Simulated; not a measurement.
# KCl (model cell, started as NiAs type): heat capacity C_V against temperature, fitted and tested on a withheld row

System: KCl (model cell, started as NiAs type), 2 K and 2 Cl in the cell, space group P6_3/mmc. Cell as run: a = 4.189, b = 4.189, c = 7.391 Å, angles 90.0, 90.0, 120.0°, 4 atoms. From the study “Lattice dynamics of KCl (model cell, started as NiAs type)”.

Method: DFT LDA, scalar-relativistic, plane waves, PAW; PAW set soft_1. Settings shared by all rows: cutoff 420 eV, 6×6×4 k-mesh, 3×3×2 q-mesh, fixed occupations, PAW set soft 1. The program's warnings: phonon interpolation lacks quadrupole term. Without the field, the optical modes at Γ span 102 to 180 cm⁻¹. With the macroscopic field of the longitudinal modes the top of the zone-centre spectrum lies at 229 cm⁻¹, against 180 cm⁻¹ without it. The starting cell was built on a prototype and not taken from a measurement, so the phase need not exist. These are harmonic frequencies at zero temperature: anharmonic shifts, linewidths and thermal expansion are left out.

Harmonic thermodynamic functions per atom, from the density of states. Interpolated from a 3×3×2 q mesh.

Results; the value marked ? is withheld:

```csv
temperature (K),heat capacity C_V (J/mol-atom/K)
0,0.00
50,10.02
100,18.89
200,23.17
300,24.13
400,?
500,24.64
600,24.73
700,24.79
800,24.82
900,24.85
1000,24.87
```

Choose a law, fit it, and give the withheld heat capacity C_V (temperature = 400 K).

**Law.** At high temperature the harmonic heat capacity approaches 3R as C_V = 3R (1 − Θ²/20T² + b/T⁴), a parabola in 1/T², with Θ the second-moment Debye temperature. Only rows above 0.85 × 3R are used. In symbols, C_V = c0 + c1 w + c2 w², w = 10⁴/T², with heat capacity C_V in J/mol-atom/K.

**Fit.** Least squares on 8 rows gives c0 = 24.9405, c1 = -7.5021 and c2 = 1.6864.

```csv
temperature (K),w,computed,fit,computed − fit
200,0.25,23.17,23.170,0.000
300,0.11111,24.13,24.128,0.002
500,0.04,24.64,24.643,-0.003
600,0.027778,24.73,24.733,-0.003
700,0.020408,24.79,24.788,0.002
800,0.015625,24.82,24.824,-0.004
900,0.012346,24.85,24.848,0.002
1000,0.01,24.87,24.866,0.004
```

The intercept, 24.94, stands against 3R = 24.94 J/(mol K). From the linear term, Θ = √(−20 × 10⁴ c1 / c0) = 245 K.

**Prediction.** At temperature = 400 K, w = 0.0625, so the law predicts 24.478 J/mol-atom/K. The computed value is 24.48 J/mol-atom/K, within one unit of its last digit of the prediction. The row lies between fitted rows, so this is an interpolation. The miss is of the size of the rounding of the printed values.

Cost of the run (DFPT phonons, LDA, KCl, 4 atoms, k-mesh 6×6×4, cutoff 420 eV, q-mesh 3×3×2): 99 s of wall time on 4 threads of Arm Neoverse V1, shared host.

[Logs are printed without paths, hosts, clocks, repeated set-up lines and the standing remarks that a program may print on its own settings, such as how far it seeks lower states.]

[Hosts, paths, dates, database ids (printed as entryN), source tags and the programs' standing remarks are cut or masked in the printed files.]
